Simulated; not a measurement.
**Current across vacuum gaps: Li(110) / 3.5 Å vacuum / Li(110) and others**

The cell holds 20 atoms: 20 Li. Its edges and angles: a = 3.040 Å, b = 3.040 Å, c = 62.175 Å, α = 90.0°, β = 90.0°, γ = 109.5°. It derives from Li. Regions: left lead, 10 atoms (10 Li); right lead, 10 atoms (10 Li). Vacuum lies along c.

```
method                                        : plane-wave DFT, r2SCAN, PAW files; density and current solved under bias between two reservoirs (Landauer), atoms on ideal sites
program                                       : unnamed code
settings of one run                           : cutoff 500 eV, 7×7×1 k-mesh, Fermi-Dirac occupations, smearing width 0.1 eV, left face Li(110), right face Li(110), gap 3.5 A, plane to plane
cost                                          : 4 runs, 9 min in all on 8 threads of AMD EPYC 9R45, shared host (the runs of this entry)
notes                                         : The program’s warnings: xc potential rough in thin density. On every other k-point the current at 6.5 Å differs by up to 4.4 % (at 0.5 V), a sign, though no proof, that the mesh serves.
I/V at 0.25 V, gap 3.5 Å                      : 0.6386 G0 per cell
I/V at 0.25 V, gap 4.5 Å                      : 0.3493 G0 per cell
I/V at 0.25 V, gap 5.5 Å                      : 0.1647 G0 per cell
I/V at 0.25 V, gap 6.5 Å                      : 0.06578 G0 per cell
decay constant β over all gaps                : 0.757 Å⁻¹
decay constant β between the two widest gaps  : 0.918 Å⁻¹
apparent barrier ħ²β²/8m from the widest gaps : 0.802 eV
```

Between the two widest gaps the current (at 0.25 V) falls by a factor of 2.5 per ångström (β = 0.92 Å⁻¹), an apparent barrier of 0.80 eV. The gaps are counted from plane to plane of nuclei.

[Logs are printed without paths, hosts, clocks, repeated set-up lines and the standing remarks that a program may print on its own settings, such as how far it seeks lower states.]

[Hosts, paths, dates, database ids (printed as entryN), source tags and the programs' standing remarks are cut or masked in the printed files.]
